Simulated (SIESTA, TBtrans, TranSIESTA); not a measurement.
# 3 atomic layers of Si(001) between CoSi2(001) leads (relaxed at zero bias, lead layers held): electron transport, part 4 of 5

Which level of theory is enough for the transmission of 3 atomic layers of Si(001) between CoSi2(001) leads (relaxed at zero bias, lead layers held)? The current runs along the third cell vector; the first and last atoms are layers of the leads.

SIESTA 5.4.2, TranSIESTA 5.4.2 and TBtrans 5.4.2; PBE, numerical atomic orbitals (DZP), PseudoDojo norm-conserving files converted to PSML; other levels are named step by step (the session's first sound run).

So far, conductance (G₀): step 5 (transmission at zero bias) 0.469; step 7 (case periodic cell) 0.460. Also open channels of the lead: step 5 1.54.

### Step 9. T(E) at 0 V, case basis SZP, periodic cell

This step: PBE, numerical atomic orbitals (SZP), PseudoDojo norm-conserving files converted to PSML; Hamiltonian of the periodic cell between leads' self-energies (TBtrans 5.4.2).

Contents of TBT.fdf:

```
TS.Voltage 0 eV
TBT.HS DEV.TSHS
%block TBT.k
  14 0 0 0.0
  0 14 0 0.0
  0 0 1 0.0
%endblock TBT.k
%block TBT.Contour.line
  from -0.62 eV to 0.62 eV
  delta 0.04 eV
  method mid-rule
%endblock TBT.Contour.line
TBT.T.Bulk true
TBT.DOS.Gf true
TBT.T.Eig 0
TBT.Elecs.Eta 0.0001 eV
%include DEV.fdf
```

The run is started by

```
$ OMP_NUM_THREADS=1 mpirun -n 4 tbtrans TBT.fdf > szp.tbt0.out
```

The program printed:

```text
[set-up: chosen lines alone; mixer, timer, moment and ruler lines and repeats of a warning are left out throughout]
                           *  WELCOME TO TBtrans  *
reinit: Reading from file TBT.fdf
reinit: System Label: DEV
tbt: Number of transport k-points = 100
tbt: Electronic temperature (reference)             =  300.0000 K
tbt: No applied bias
tbt:           >> Electrodes <<
tbt: >> Left
tbt:   Chemical shift                               =    0.000000 eV
tbt:   Electronic temperature                       =  300.000000 K
[...]
tbt:   Electronic temperature                       =  300.000000 K
tbt:   Electrode self-energy imaginary Eta          =  0.1000E-03 eV
ts:              >> TBtrans contour <<
 Left principal cell is perfect!
 Right principal cell is perfect!
Region (17): [A]-device
  [ 13 -- 29 ]
  [ 1 -- 12 ]
  [ 13 -- 19 ]
  [ 30 -- 41 ]
  [ 21 -- 29 ]
Region (3): [TRI] device region
tbt: [memory] sum of electrode and sparse: 17.011 MB
tbt: Estimated file size of DEV.TBT.nc: 4.976 MB
[...]
Currents (ensure entire Fermi function window):
Left -> Right, V [V] / I [A]:  0.00000     V /  0.00000     A
Left -> Right, V [V] / P [W]:  0.00000     V /  0.00000     W
```

Elapsed: 2.3 min, on 4 MPI ranks of Arm Neoverse V1, shared host; peak memory 0.25 GiB.

One spin. The transmission by energy, zero at the Fermi level:

```
energy (eV)  transmission
     -0.600         0.425
     -0.560         0.387
     -0.520         0.475
     -0.480         0.498
     -0.440         0.497
     -0.400         0.501
     -0.360         0.507
     -0.320         0.507
     -0.280         0.498
     -0.240         0.492
     -0.200         0.466
     -0.160         0.457
     -0.120         0.443
     -0.080         0.438
     -0.040         0.450
      0.000         0.474
      0.040         0.441
      0.080         0.418
      0.120         0.398
      0.160         0.398
      0.200         0.358
      0.240         0.343
      0.280         0.356
      0.320         0.336
      0.360         0.334
      0.400         0.328
      0.440         0.304
      0.480         0.327
      0.520         0.331
      0.560         0.292
      0.600         0.289
```

The conductance is 0.452 G0, 3.7 % under that of the case PBE, DZP. Per area that is a resistance of 0.00416 Ω µm², or 2.92 fΩ m² once the contact resistance of the lead's 1.511 channels (thermal mean) is taken off.

### Step 10. The junction at zero bias, case functional LDA, periodic cell

This step: LDA, numerical atomic orbitals (DZP), PseudoDojo norm-conserving files converted to PSML; periodic run of the junction (SIESTA 5.4.2).

Changed here: functional LDA, periodic cell. The functional moves the levels of the channel against the Fermi level. The electrode was run again at this level first.

Contents of DEV.fdf:

```
SystemLabel DEV
NumberOfAtoms 41
NumberOfSpecies 2
%block ChemicalSpeciesLabel
  1 27 Co
  2 14 Si
%endblock ChemicalSpeciesLabel
LatticeConstant 1.0 Ang
%block LatticeVectors
  3.818377 0.000000 0.000000
  0.000000 3.818377 0.000000
  0.000000 0.000000 38.066500
%endblock LatticeVectors
AtomicCoordinatesFormat Ang
%block AtomicCoordinatesAndAtomicSpecies
  0.000000 0.000000 0.675000 1
  1.909188 0.000000 2.025000 2
  0.000000 1.909188 2.025000 2
  1.909188 1.909188 3.375000 1
  1.909188 0.000000 4.725000 2
  0.000000 1.909188 4.725000 2
  0.000000 0.000000 6.075000 1
  1.909188 0.000000 7.425000 2
  0.000000 1.909188 7.425000 2
  1.909188 1.909188 8.775000 1
  1.909188 0.000000 10.125000 2
  0.000000 1.909188 10.125000 2
  0.000000 0.000000 11.459499 1
  1.909189 -0.000000 12.729593 2
  -0.000000 1.909189 12.757757 2
  1.909188 1.909189 14.145720 1
  1.909188 -0.000000 15.299402 2
  -0.000000 1.909188 15.454246 2
  -0.000000 -0.000000 16.975763 2
  1.909188 -0.000000 18.359115 2
  1.909188 1.909188 19.743774 2
  1.909188 -0.000000 21.424940 2
  -0.000000 1.909188 21.267807 2
  -0.000000 -0.000000 22.575563 1
  1.909188 -0.000000 24.003256 2
  -0.000000 1.909188 23.972328 2
  1.909189 1.909188 25.274215 1
  1.909188 -0.000000 26.638332 2
  -0.000000 1.909188 26.622827 2
  0.000000 0.000000 27.941500 1
  1.909188 0.000000 29.291500 2
  0.000000 1.909188 29.291500 2
  1.909188 1.909188 30.641500 1
  1.909188 0.000000 31.991500 2
  0.000000 1.909188 31.991500 2
  0.000000 0.000000 33.341500 1
  1.909188 0.000000 34.691500 2
  0.000000 1.909188 34.691500 2
  1.909188 1.909188 36.041500 1
  1.909188 0.000000 37.391500 2
  0.000000 1.909188 37.391500 2
%endblock AtomicCoordinatesAndAtomicSpecies
XC.Functional LDA
XC.Authors PW92
PAO.BasisSize DZP
PAO.EnergyShift 0.01 Ry
PAO.SplitNorm 0.15
Mesh.Cutoff 300 Ry
ElectronicTemperature 300 K
Spin non-polarized
MaxSCFIterations 200
SCF.MustConverge true
SCF.DM.Tolerance 0.0001
SCF.H.Tolerance 0.001 eV
SCF.Mixer.Method Pulay
SCF.Mixer.Weight 0.05
SCF.Mixer.History 10
WriteMullikenPop 1
%block kgrid.MonkhorstPack
  8 0 0 0.0
  0 8 0 0.0
  0 0 2 0.0
%endblock kgrid.MonkhorstPack
%block TS.Elecs
  Left
  Right
%endblock TS.Elecs
%block TS.Elec.Left
  HS ELEC.TSHS
  DM-init bulk
  chemical-potential Left
  semi-inf-direction -A3
  electrode-position 1
  bulk true
  Eta 0.0001 eV
  Out-of-core true
  tbt.Out-of-core false
%endblock TS.Elec.Left
%block TS.Elec.Right
  HS ELEC.TSHS
  DM-init bulk
  chemical-potential Right
  semi-inf-direction +A3
  electrode-position end -1
  bulk true
  Eta 0.0001 eV
  Out-of-core true
  tbt.Out-of-core false
%endblock TS.Elec.Right
%block TS.ChemPots
  Left
  Right
%endblock TS.ChemPots
%block TS.ChemPot.Left
  mu V/2
  contour.eq
    begin
      C-Left
      T-Left
    end
%endblock TS.ChemPot.Left
%block TS.Contour.C-Left
  part circle
  from -120.0 eV + V/2 to -10 kT + V/2
  points 40
  method g-legendre
%endblock TS.Contour.C-Left
%block TS.Contour.T-Left
  part tail
  from prev to inf
  points 10
  method g-fermi
%endblock TS.Contour.T-Left
%block TS.ChemPot.Right
  mu -V/2
  contour.eq
    begin
      C-Right
      T-Right
    end
%endblock TS.ChemPot.Right
%block TS.Contour.C-Right
  part circle
  from -120.0 eV - V/2 to -10 kT - V/2
  points 40
  method g-legendre
%endblock TS.Contour.C-Right
%block TS.Contour.T-Right
  part tail
  from prev to inf
  points 10
  method g-fermi
%endblock TS.Contour.T-Right
TS.Elecs.Neglect.Principal true
TS.Contours.Eq.Pole 2.5 eV
%block TS.Contours.nEq
  neq
%endblock TS.Contours.nEq
%block TS.Contour.nEq.neq
  part line
  from -|V|/2 - 5 kT to |V|/2 + 5 kT
  delta 0.02 eV
  method mid-rule
%endblock TS.Contour.nEq.neq
Diag.ParallelOverK true
SaveElectrostaticPotential true
DM.UseSaveDM true
SolutionMethod diagon
TS.HS.Save true
```

The run is started by

```
$ OMP_NUM_THREADS=1 mpirun -n 4 siesta DEV.fdf > lda.scf0.out
```

The program printed:

```text
[...]
initatomlists: Number of atoms, orbitals, and projectors:     41   605   738
siesta: k-grid: Number of k-points = 77
Attempting to read DM from file... Failed...
InitMesh: MESH = 40 x 40 x 400 = 640000
[...]
iscf     Eharris(eV)        E_KS(eV)     FreeEng(eV)     dDmax    Ef(eV) dHmax(eV)
[...]
scf:   24   -53272.120596   -53272.120593   -53272.147897  0.000103 -4.855438  0.002505
   scf:   25   -53272.120598   -53272.120596   -53272.147900  0.000088 -4.855403  0.001866
   scf:   26   -53272.120600   -53272.120598   -53272.147902  0.000090 -4.855393  0.001097
   scf:   27   -53272.120598   -53272.120598   -53272.147903  0.000027 -4.855387  0.000928
[...]
SCF Convergence by DM+H criterion
max |DM_out - DM_in|         :     0.0000268328
max |H_out - H_in|      (eV) :     0.0009275374
SCF cycle converged after 27 iterations
siesta:         Total =  -53272.120598
siesta:         Fermi =      -4.855387
Job completed
```

Wall time 8.7 min (4 MPI ranks); peak memory 1.6 GiB.

Counted from each run's Fermi level, the end layer's on-site energies lie 0.037 eV from those of the bulk electrode, a small step on average. The largest force on an atom between the electrode layers is 0.37 eV/Å.

### Step 11. T(E) at 0 V, case functional LDA, periodic cell

This step: LDA, numerical atomic orbitals (DZP), PseudoDojo norm-conserving files converted to PSML; Hamiltonian of the periodic cell between leads' self-energies (TBtrans 5.4.2).

TBT.fdf is that of step 9.

The run is started by

```
$ OMP_NUM_THREADS=1 mpirun -n 4 tbtrans TBT.fdf > lda.tbt0.out
```

The program printed:

```text
[set-up: chosen lines alone; mixer, timer, moment and ruler lines and repeats of a warning are left out throughout]
                           *  WELCOME TO TBtrans  *
reinit: Reading from file TBT.fdf
reinit: System Label: DEV
tbt: Number of transport k-points = 100
tbt: Electronic temperature (reference)             =  300.0000 K
tbt: No applied bias
tbt:           >> Electrodes <<
tbt: >> Left
tbt:   Chemical shift                               =    0.000000 eV
tbt:   Electronic temperature                       =  300.000000 K
[...]
tbt:   Electronic temperature                       =  300.000000 K
tbt:   Electrode self-energy imaginary Eta          =  0.1000E-03 eV
ts:              >> TBtrans contour <<
 Left principal cell is perfect!
 Right principal cell is perfect!
Region (17): [A]-device
  [ 13 -- 29 ]
  [ 1 -- 12 ]
  [ 13 -- 19 ]
  [ 30 -- 41 ]
  [ 22 -- 29 ]
Region (3): [TRI] device region
tbt: [memory] sum of electrode and sparse: 25.953 MB
tbt: Estimated file size of DEV.TBT.nc: 7.200 MB
[...]
Currents (ensure entire Fermi function window):
Left -> Right, V [V] / I [A]:  0.00000     V /  0.00000     A
Left -> Right, V [V] / P [W]:  0.00000     V /  0.00000     W
```

Run time: 6.6 min. Hardware: 4 MPI ranks; peak memory 0.3 GiB.

One spin. Table of transmission by energy, zero at the Fermi level:

```
energy (eV)  transmission
     -0.600         0.453
     -0.560         0.495
     -0.480         0.516
     -0.440         0.528
     -0.360         0.515
     -0.320         0.507
     -0.240         0.488
     -0.200         0.465
     -0.160         0.483
     -0.080         0.455
     -0.040         0.473
      0.000         0.484
      0.040         0.455
      0.080         0.433
      0.160         0.418
      0.200         0.375
      0.240         0.380
      0.320         0.362
      0.360         0.359
      0.440         0.332
      0.480         0.371
      0.560         0.314
      0.600         0.275
```

The conductance is 0.467 G0, within 0.5 % of that of the case PBE, DZP. Per area that is a resistance of 0.00403 Ω µm², or 2.81 fΩ m² once the contact resistance of the lead's 1.551 channels (thermal mean) is taken off.

### Step 12. The junction at zero bias

This step: PBE, numerical atomic orbitals (DZP), PseudoDojo norm-conserving files converted to PSML; periodic run of the junction (SIESTA 5.4.2).

 The transverse mesh named in this case acts in the transmission step alone.

DEV.fdf, as its differences from that of step 10:

```diff
@@ -57,4 +57,4 @@
 %endblock AtomicCoordinatesAndAtomicSpecies
-XC.Functional LDA
-XC.Authors PW92
+XC.Functional GGA
+XC.Authors PBE
 PAO.BasisSize DZP
```

The run is started by

```
$ OMP_NUM_THREADS=1 mpirun -n 4 siesta DEV.fdf > dense.scf0.out
```

The program printed:

```text
[...]
initatomlists: Number of atoms, orbitals, and projectors:     41   605   738
siesta: k-grid: Number of k-points = 77
Attempting to read DM from file... Failed...
InitMesh: MESH = 40 x 40 x 400 = 640000
[...]
iscf     Eharris(eV)        E_KS(eV)     FreeEng(eV)     dDmax    Ef(eV) dHmax(eV)
[...]
scf:   24   -53309.101334   -53309.101327   -53309.128490  0.000083 -4.610114  0.003305
   scf:   25   -53309.101333   -53309.101330   -53309.128493  0.000055 -4.610020  0.002952
   scf:   26   -53309.101333   -53309.101332   -53309.128494  0.000047 -4.610015  0.001639
   scf:   27   -53309.101333   -53309.101332   -53309.128494  0.000021 -4.609989  0.000973
[...]
SCF Convergence by DM+H criterion
max |DM_out - DM_in|         :     0.0000205638
max |H_out - H_in|      (eV) :     0.0009733924
SCF cycle converged after 27 iterations
siesta:         Total =  -53309.101332
siesta:         Fermi =      -4.609989
Job completed
```

Wall time 8.2 min (4 MPI ranks); peak memory 1.6 GiB.

Counted from each run's Fermi level, the end layer's on-site energies lie 0.037 eV from those of the bulk electrode, a small step on average.

### Step 13. Transmission at zero bias

This step: PBE, numerical atomic orbitals (DZP), PseudoDojo norm-conserving files converted to PSML; Hamiltonian of the periodic cell between leads' self-energies (TBtrans 5.4.2).

TBT.fdf, as its differences from that of step 11:

```diff
@@ -3,4 +3,4 @@
 %block TBT.k
-  14 0 0 0.0
-  0 14 0 0.0
+  28 0 0 0.0
+  0 28 0 0.0
   0 0 1 0.0
```

The run is started by

```
$ OMP_NUM_THREADS=1 mpirun -n 4 tbtrans TBT.fdf > dense.tbt0.out
```

The program printed:

```text
[set-up: chosen lines alone; mixer, timer, moment and ruler lines and repeats of a warning are left out throughout]
                           *  WELCOME TO TBtrans  *
reinit: Reading from file TBT.fdf
reinit: System Label: DEV
tbt: Number of transport k-points = 394
tbt: Electronic temperature (reference)             =  300.0000 K
tbt: No applied bias
tbt:           >> Electrodes <<
tbt: >> Left
tbt:   Chemical shift                               =    0.000000 eV
tbt:   Electronic temperature                       =  300.000000 K
[...]
tbt:   Electronic temperature                       =  300.000000 K
tbt:   Electrode self-energy imaginary Eta          =  0.1000E-03 eV
ts:              >> TBtrans contour <<
 Left principal cell is perfect!
 Right principal cell is perfect!
Region (17): [A]-device
  [ 13 -- 29 ]
  [ 1 -- 12 ]
  [ 13 -- 19 ]
  [ 30 -- 41 ]
  [ 21 -- 29 ]
Region (3): [TRI] device region
tbt: [memory] sum of electrode and sparse: 25.971 MB
tbt: Estimated file size of DEV.TBT.nc: 28.348 MB
[...]
Currents (ensure entire Fermi function window):
Left -> Right, V [V] / I [A]:  0.00000     V /  0.00000     A
Left -> Right, V [V] / P [W]:  0.00000     V /  0.00000     W
```

It took 26 min on 4 MPI ranks; peak memory 0.3 GiB.

One spin. Table of transmission by energy, zero at the Fermi level:

```
energy (eV)  transmission
     -0.600         0.442
     -0.560         0.505
     -0.520         0.513
     -0.480         0.511
     -0.440         0.503
     -0.400         0.489
     -0.360         0.496
     -0.320         0.510
     -0.280         0.518
     -0.240         0.488
     -0.200         0.477
     -0.160         0.466
     -0.120         0.474
     -0.080         0.473
     -0.040         0.470
      0.000         0.454
      0.040         0.441
      0.080         0.436
      0.120         0.435
      0.160         0.420
      0.200         0.387
      0.240         0.373
      0.280         0.373
      0.320         0.357
      0.360         0.348
      0.400         0.333
      0.440         0.313
      0.480         0.323
      0.520         0.330
      0.560         0.312
      0.600         0.295
```

The conductance is 0.455 G0, 3.2 % under that of the case PBE, DZP. Per area that is a resistance of 0.00414 Ω µm², or 2.88 fΩ m² once the contact resistance of the lead's 1.488 channels (thermal mean) is taken off.

(Continued in part 5 of 5.)

[Logs are printed without paths, hosts, clocks, repeated set-up lines and the standing remarks that a program may print on its own settings, such as how far it seeks lower states.]

[Hosts, paths, dates, database ids (printed as entryN), source tags and the programs' standing remarks are cut or masked in the printed files.]

[The hand estimate by Mott's formula is printed only where it lies within 25 % of the full integral.]
